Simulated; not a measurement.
## Stack of 2H-TiI2 under honeycomb AsSb, unshifted in a perpendicular field

What dipole does a perpendicular field induce in the stack of 2H-TiI2 under honeycomb AsSb, unshifted, and does the gap follow? A positive field points along +c.

Calculated with an electronic-structure code; plane-wave DFT, PBE-D4, built-in PAW, in the first sound run; inputs show where later runs differ.

This is a report of a sequence of runs, with most program output left out.

**1. The starting structure**

The cell holds 5 atoms: 2 I, 1 Ti, 1 Sb and 1 As. Cell: a = 3.862 Å, b = 3.862 Å, c = 47.968 Å, α = 90.0°, β = 90.0°, γ = 120.0°. Regions: layer 1: 2H-TiI2, 3 atoms (2 I and 1 Ti); layer 2: honeycomb AsSb, 2 atoms (1 Sb and 1 As). Vacuum lies along c.

**2. Relaxing the slab**

The starting cell is a guess, so the in-plane lattice and the atoms are relaxed first, with the slab cut off from its images along the normal.

input.yaml

```yaml
crystal:
  lattice:
    - [3.86248, 0.0, 0.0]
    - [-1.93124, 3.3450058016, 0.0]
    - [0.0, 0.0, 47.9676807298]
  atoms:
    - { symbol: I, position: [0.3333333333, 0.6666666667, 0.4117355624] }
    - { symbol: Ti, position: [0.0, 0.0, 0.4513213905] }
    - { symbol: I, position: [0.3333333333, 0.6666666667, 0.4909072186] }
    - { symbol: Sb, position: [0.6666666667, 0.3333333333, 0.5565764349] }
    - { symbol: As, position: [0.3333333333, 0.6666666667, 0.5882644376] }
  periodic: [true, true, false]
kpoints:
  mp_grid: { grid: [12, 12, 1] }
hamiltonian:
  xc: pbe
  dispersion: d4
scf:
  occupations: { method: fermi_dirac, width: 0.05 }
  convergence: { dr2_threshold: 1.0e-09 }
relax:
  f_tol: 0.004
  max_steps: 90
  cell: {}
output:
  write_potential: true
  write_density: true
  volumetric_format: npy
```

Command:

```bash
$ dft run input.yaml --threads 4 --pin off --max-ram 6144MiB --backend cpu --events-out ev --progress --plain --runs-dir out
```

It took 3.3 min on 4 threads of Intel Xeon Platinum 8175M at 2.50GHz (Skylake/Cascade Lake), shared host; peak memory 1.4 GiB; 13 min of CPU time.

Step by step:

```
step  energy less that of the first step (eV)  largest force component (eV/Å)  volume (Å³)
   1                                   0.0000                          0.9610       619.74
   2                                  -0.1348                          0.4780       609.34
   3                                  -0.1935                          0.2400       593.03
   4                                  -0.1981                          0.0952       588.43
   5                                  -0.1985                          0.0565       587.93
   6                                  -0.1989                          0.0023       587.15
   7                                  -0.1989                          0.0023       587.08
  8*                                  -0.1977                          0.0022       587.08
```

Relaxation steps marked * repeat the geometry before them on a plane-wave basis chosen anew for their cell, so energy and pressure can jump there.

Forces are held to the 6 operations that the run works with; a distortion that breaks them can't arise in this run.

```
cell as run  before  after  change
      a (Å)   3.862  3.759  -2.7 %
      b (Å)   3.862  3.759  -2.7 %
```

The atoms that moved most (Å, along periodic axes as changes of fractional coordinates times the final cell, across vacuum about the mean position):

```
atom     dx     dy      dz  length
  I3  0.000  0.000  -0.168   0.168
 As5  0.000  0.000   0.102   0.102
 Sb4  0.000  0.000   0.083   0.083
 Ti2  0.000  0.000  -0.061   0.061
  I1  0.000  0.000   0.044   0.044
```

The relaxed structure:

```xyz
5
Lattice="3.7593 0.0000 0.0000 -1.8797 3.2557 0.0000 0.0000 0.0000 47.9677" Properties=species:S:1:pos:R:3
I     0.0000    2.1704   19.7936
Ti    0.0000    0.0000   21.5883
I     0.0000    2.1704   23.3795
Sb    1.8797    1.0852   26.7808
As    0.0000    2.1704   28.3198
```

This step gave:

```
energy at zero smearing : -28869.5808 eV
```

The lattice constant a goes from 3.862 to 3.759 Å.

**3. Atoms held, field 0, start network**

A sawtooth potential applies the field, turning back in the middle of the vacuum. With the dipole correction the typed value is the field outside the slab. The induced dipole is small, so the SCF threshold is tight.

The cell differs from the one that the last finished run ended in (c 47.968 → 26.526 Å).

input.yaml

```yaml
crystal:
  lattice:
    - [3.7593219616, 0.0, 0.0]
    - [-1.8796609808, 3.2556683197, 0.0]
    - [0.0, 0.0, 26.5262004306]
  atoms:
    - { symbol: I, position: [0.3333333333, 0.6666666667, 0.3392871898] }
    - { symbol: Ti, position: [0.0, 0.0, 0.4069447228] }
    - { symbol: I, position: [0.3333333333, 0.6666666667, 0.4744707022] }
    - { symbol: Sb, position: [0.6666666667, 0.3333333333, 0.6026938195] }
    - { symbol: As, position: [0.3333333333, 0.6666666667, 0.6607128102] }
kpoints:
  mp_grid: { grid: [12, 12, 1] }
  band_path:
    path: [[0, 0, 0], [0.5, 0, 0], [0.33333333, 0.33333333, 0], [0, 0, 0]]
    npoints: 16
hamiltonian:
  xc: pbe
  dispersion: d4
scf:
  occupations: { method: fermi_dirac, width: 0.05 }
  convergence: { dr2_threshold: 1.0e-10 }
efield:
  axis: 3
  dipole_correction: true
  ramp_position: 0.97
  ramp_width: 0.06
  amplitude: 0
output:
  dos: { projected: true, e_range: [-6, 5] }
  bader: true
  write_potential: true
  write_density: true
  volumetric_format: npy
  elf: true
```

The job ended after 41 s (4 threads; peak memory 1 GiB; 2.7 min of CPU time).

Numbers from this step:

| Item | Value |
| --- | --- |
| energy at zero smearing | -28869.5826 eV |
| dipole along the normal | -0.03288 e·Å |
| gap along the path | 0.3470 eV |
| smallest direct gap along the path | 0.3643 eV |
| step between the vacuum levels | 0.4860 eV |
| ionisation energy, upper face | 4.163 eV |
| electron affinity, upper face | 3.816 eV |
| ionisation energy, lower face | 3.677 eV |
| gap, the smaller of path and mesh | 0.3462 eV |

Running mean over a fixed 2.5 Å (it still follows the layers) of the planar mean; the ramp of the sawtooth is left out. Table of electron's electrostatic potential energy less the Fermi level by z:

z (Å), electron's electrostatic potential energy less the Fermi level (eV) and a bar from the least value:
```
      3.5       3.53 #############################
      4.0       3.53 #############################
      4.5       3.53 #############################
      5.0       3.53 ############################
      5.5       3.52 ############################
      6.0       3.48 ############################
      6.5       3.31 ############################
      7.0       2.58 ##########################
      7.5       1.11 #####################
      8.0      -0.38 ################
      8.5      -2.02 ###########
      9.0      -3.48 #######
      9.5      -4.83 ###
     10.0      -5.50 #
     10.5      -5.67 
     11.0      -5.69 
     11.5      -5.59 
     12.0      -5.04 ##
     12.5      -3.80 ######
     13.0      -2.38 ##########
     13.5      -0.95 ###############
     14.0      -0.24 #################
     14.5      -0.57 ################
     15.0      -1.94 ############
     15.5      -3.83 ######
     16.0      -5.34 #
     16.5      -5.74 
     17.0      -5.00 ##
     17.5      -3.20 ########
     18.0      -1.09 ##############
     18.5       0.75 ####################
     19.0       2.05 ########################
     19.5       3.25 ############################
     20.0       3.82 #############################
     20.5       3.97 ##############################
     21.0       4.00 ##############################
     21.5       4.01 ##############################
     22.0       4.01 ##############################
     22.5       4.02 ##############################
     23.0       4.02 ##############################
```

The density of states has structure finer than the step of the table below, so its rows give means over 0.25 eV, whole bins alone (the curve runs from -6 to 2.19 eV). Peaks (eV: height): -4.650: 11.8, -3.270: 11.4, 0.780: 17.7, 0.890: 24.7, 1.090: 11.2, 1.220: 11.0, 1.640: 16.7.

Table of density of states by energy, zero at the Fermi level of the run, which the smearing sets inside the gap; means over each step:

energy (eV), density of states (states/eV a cell) and a bar:
```
    -5.75        3.9 ###########
    -5.50        3.6 ##########
    -5.25        4.9 #############
    -5.00        2.1 ######
    -4.75        3.9 ##########
    -4.50        4.5 ############
    -4.25        2.8 #######
    -4.00        4.3 ############
    -3.75        5.1 ##############
    -3.50        5.8 ################
    -3.25        7.6 ####################
    -3.00        4.3 ############
    -2.75        4.1 ###########
    -2.50        2.3 ######
    -2.25        1.6 ####
    -2.00        1.6 ####
    -1.75        2.7 #######
    -1.50        0.5 #
    -1.25        0.3 #
    -1.00        0.6 ##
    -0.75        3.1 ########
    -0.50        3.1 ########
    -0.25        0.9 ###
     0.00        0.0 
     0.25        0.6 ##
     0.50        4.4 ############
     0.75       11.2 ##############################
     1.00        9.1 #########################
     1.25        6.9 ##################
     1.50        5.1 ##############
     1.75        2.8 ########
     2.00        2.2 ######
```

Projected DOS per atom over height of the atomic layer and energy from the Fermi level. Layers: I Ti I Sb As from below.

Ten even steps from '0' (0.0 states/eV) to '9' (8.5 states/eV), each cell a mean:
```
00010
03000
04000
09000
02001
00000
01000
03000
00000
00000
00011
00000
00001
00011
20201
20200
10100
10000
10011
10100
10100
10100
```
Columns: height of the atomic layer (Å) from 9 to 17.5 (not evenly spaced); rows upwards: energy from the Fermi level (eV) from -5.96 to 2.14.

Electronic bands along the path, in eV, zero at the Fermi level of the run, which the smearing sets inside the gap:

```
  point  band 35  band 36  band 37  band 38  band 39  band 40  band 41  band 42
      Γ    -1.75    -1.00    -1.00    -0.30     0.81     0.81     0.89     0.89
halfway    -3.05    -2.10    -1.72    -0.66     0.37     0.75     0.76     1.02
      M    -3.27    -2.90    -2.80    -0.97     0.53     0.89     1.00     1.38
halfway    -3.71    -3.20    -2.86    -0.53     0.73     0.81     1.13     1.26
      K    -3.63    -3.11    -3.04    -0.15     0.22     0.53     1.07     1.27
halfway    -3.28    -3.15    -1.71    -0.61     0.58     0.84     0.87     1.30
      Γ    -1.75    -1.00    -1.00    -0.30     0.81     0.81     0.89     0.89
```

ELF in the ca plane at fractional y = 0.667, with atoms of I and As within 0.2 Å of it. It is the smooth field of the valence electrons, not physical close to the nuclei.

Values, 6 rows by 16 columns, each cell a mean:
```
0.28 0.15 0.13 0.23 0.22 0.08 0.54 0.40 0.35 0.16 0.05 0.01 0.00 0.00 0.00 0.00
0.45 0.25 0.13 0.38 0.40 0.12 0.48 0.42 0.44 0.32 0.13 0.02 0.00 0.00 0.00 0.00
0.60 0.56 0.27 0.63 0.65 0.38 0.20 0.43 0.60 0.71 0.61 0.14 0.01 0.00 0.00 0.00
0.30 0.52 0.32 0.43 0.45 0.55 0.06 0.31 0.37 0.59 0.80 0.28 0.02 0.00 0.00 0.00
0.37 0.55 0.32 0.49 0.50 0.52 0.07 0.33 0.44 0.64 0.77 0.25 0.02 0.00 0.00 0.00
0.66 0.50 0.21 0.64 0.67 0.29 0.29 0.46 0.61 0.66 0.46 0.08 0.00 0.00 0.00 0.00
```
Columns run along c (16.0 Å, from fractional 0.33 to 0.93 of the cell), rows up along a (3.8 Å). Atoms in or near the plane, at fractional coordinates: I at (0.34, 0.33), I at (0.47, 0.33), As at (0.66, 0.33).

Valence density in the ca plane at fractional y = 0.667, with atoms of I and As within 0.2 Å of it. It is the smooth field of the valence electrons, not physical close to the nuclei.

Ten steps, logarithmic in the rise over the least value, from '0' (0 e/Å³) to '9' (26 e/Å³), each cell a mean:
```
01100111011000000011111100000000000000000000
00000111000000000011111100000000000000000000
11110111111100000011111110000000000000000000
22211101122221000001111111100000000000000000
45421101234532100000112344210000000000000000
78632101257863100000013687410000000000000000
89742101258973100000013798420000000000000000
67632101247753100000013686310000000000000000
34321101223432100000112233210000000000000000
12211111112211000001111111100000000000000000
```
Columns run along c (16.0 Å, from fractional 0.33 to 0.93 of the cell), rows up along a (3.8 Å). Atoms in or near the plane, at fractional coordinates: I at (0.34, 0.33), I at (0.47, 0.33), As at (0.66, 0.33).

Electrostatic potential energy in the ca plane at fractional y = 0.667, with atoms of I and As within 0.2 Å of it. With pseudopotentials it is smooth inside the atoms' cores, unlike the true potential.

Ten even steps from '0' (-17 eV) to '9' (6 eV), each cell a mean:
```
99999999999999999998888766678888999987545788
99999999999999999999988655678999999986434689
99999999999999999988888766778888999987545788
99999999999999999864357777775335799988767765
99999999999999998510003788740000489998887411
99999999999999997217820688711772179999986148
99999999999999997129950588603994069999985179
99999999999999998205611688710661179999986137
99999999999999998610004788751001589998887511
99999999999999999875567777776556899988767776
```
Columns run along c (16.0 Å, from fractional 0.07 to 0.67 of the cell; values clipped at the 3rd and 97th percentile), rows up along a (3.8 Å). Atoms in or near the plane, at fractional coordinates: I at (0.34, 0.33), I at (0.47, 0.33), As at (0.66, 0.33).

The gap is 0.35 eV, with the valence edge 4.16 eV and the conduction edge 3.82 eV under the upper vacuum level. Spin-orbit coupling, left out in this run, matters for the bands of elements this heavy.

**4. Single point, field 0.1 V/Å**

Edit input.yaml of step 3 so:

```diff
@@ -25,8 +25,6 @@
   dipole_correction: true
-  ramp_position: 0.97
-  ramp_width: 0.06
-  amplitude: 0
+  ramp_position: 0.9582
+  ramp_width: 0.0762
+  amplitude: 0.1
 output:
-  dos: { projected: true, e_range: [-6, 5] }
-  bader: true
   write_potential: true
@@ -34,2 +32 @@
   volumetric_format: npy
-  elf: true
```

Wall time 28 s (4 threads); peak memory 0.92 GiB; 1.8 min of CPU time.

The dipole is 0.0367 e·Å, 0.0695 e·Å from its value without field, and the gap 0.409 eV.

**5. Single point, field -0.1 V/Å**

Edit input.yaml of step 4 so:

```diff
@@ -27,3 +27,3 @@
   ramp_width: 0.0762
-  amplitude: 0.1
+  amplitude: -0.1
 output:
```

Run time: 27 s. Hardware: 4 threads; peak memory 0.93 GiB; 1.8 min of CPU time.

The dipole is -0.103 e·Å, -0.0700 e·Å from its value without field, and the gap 0.288 eV.

**6. Single point, field 0.2 V/Å**

Edit input.yaml of step 5 so:

```diff
@@ -27,3 +27,3 @@
   ramp_width: 0.0762
-  amplitude: -0.1
+  amplitude: 0.2
 output:
```

Wall time 25 s (4 threads); peak memory 0.93 GiB; 97 s of CPU time.

The dipole is 0.106 e·Å, 0.139 e·Å from its value without field, and the gap 0.472 eV.

**7. Atoms held, field -0.2 V/Å**

Edit input.yaml of step 6 so:

```diff
@@ -27,3 +27,3 @@
   ramp_width: 0.0762
-  amplitude: 0.2
+  amplitude: -0.2
 output:
```

It took 27 s on 4 threads; peak memory 0.93 GiB.

The dipole is -0.173 e·Å, -0.141 e·Å from its value without field, and the gap 0.236 eV.

**8. Atoms held, field 0.35 V/Å**

Edit input.yaml of step 7 so:

```diff
@@ -25,6 +25,8 @@
   dipole_correction: true
-  ramp_position: 0.9582
-  ramp_width: 0.0762
-  amplitude: -0.2
+  ramp_position: 0.9361
+  ramp_width: 0.1203
+  amplitude: 0.35
 output:
+  dos: { projected: true, e_range: [-6, 5] }
+  bader: true
   write_potential: true
@@ -32 +34,2 @@
   volumetric_format: npy
+  elf: true
```

Wall time 46 s (4 threads); peak memory 1 GiB; 3 min of CPU time.

The dipole is 0.210 e·Å, 0.243 e·Å from its value without field, and the gap 0.565 eV.

**9. Response, atoms held**

This step: plane-wave DFT, PBE-D4, built-in PAW; response to a field along the normal, atoms held.

The dipoles give the slope, and the difference of two potentials shows where the field is screened.

Numbers from this step:

```
equivalent conductor thickness p/(ε₀AE) : 10.32 Å
distance between the outer atoms        : 8.526 Å
```

Dipole of the cell against applied field:

```
applied field (V/Å)  dipole of the cell (e·Å)
             -0.200                    -0.173
             -0.100                    -0.103
              0.000                   -0.0329
              0.100                    0.0367
              0.200                     0.106
              0.350                     0.210
```

Local field over the applied field, running mean. From the potentials at -0.1 and 0.1 V/Å; running mean over 2.5 Å. The local field over applied field by z:

```
z (Å)  local field over applied field
    5                           0.993
    6                           0.949
    7                           0.753
    8                           0.414
    9                           0.134
   10                          0.0789
   11                          0.0757
   12                          0.0585
   13                           0.119
   14                           0.200
   15                           0.163
   16                          0.0429
   17                          0.0295
   18                           0.236
   19                           0.586
   20                           0.876
   21                           0.978
   22                           0.997
```

Electrons, planar mean, per unit field. Induced electron density against z:

```
z (Å)  induced electron density (e/Å³ per V/Å)
    5                                   3.3e-5
    6                                   2.5e-4
    7                                  0.00150
    8                                  0.00318
    9                                   9.9e-4
   10                                 -0.00123
   11                                   4.7e-4
   12                                  -1.9e-6
   13                                  -7.6e-4
   14                                  -6.7e-4
   15                                  0.00134
   16                                   8.0e-4
   17                                  -5.2e-4
   18                                 -0.00155
   19                                 -0.00275
   20                                  -6.5e-4
   21                                  -1.1e-4
   22                                  -1.4e-5
```

The smaller of the gaps on the path and on the k-mesh, counted as 0 under 0.03 eV. Gap against applied field:

```
applied field (V/Å)  gap (eV)
             -0.200     0.236
             -0.100     0.288
              0.000     0.346
              0.100     0.409
              0.200     0.472
              0.350     0.565
```

By hand: between -0.1 and 0.1 V/Å the dipole changes by 0.1395 e·Å, a slope of 0.6977 e·Å²/V. A perfect conductor of thickness t has p = ε₀AEt, so t = 180.95 × 0.6977 / 12.239 = 10.32 Å (e/ε₀ = 180.95 V·Å, A in Å²).

The induced dipole is that of a conductor 10.32 Å thick.

[end of part 1 of 2]

[Logs are printed without paths, hosts, clocks, repeated set-up lines and the standing remarks that a program may print on its own settings, such as how far it seeks lower states.]

[Hosts, paths, dates, database ids (printed as entryN), source tags and the programs' standing remarks are cut or masked in the printed files.]

[Maps of the electrostatic potential energy from the program leave out the sawtooth potential of an applied field or a dipole correction, so their vacuum need not be flat; planar profiles and work functions include it.]

[The density of states shown here was stored with 400 of the rows of the run's finer table, so its peaks can read low, often by over a quarter, or be missed, and its means over a window can be off by a tenth or more.]
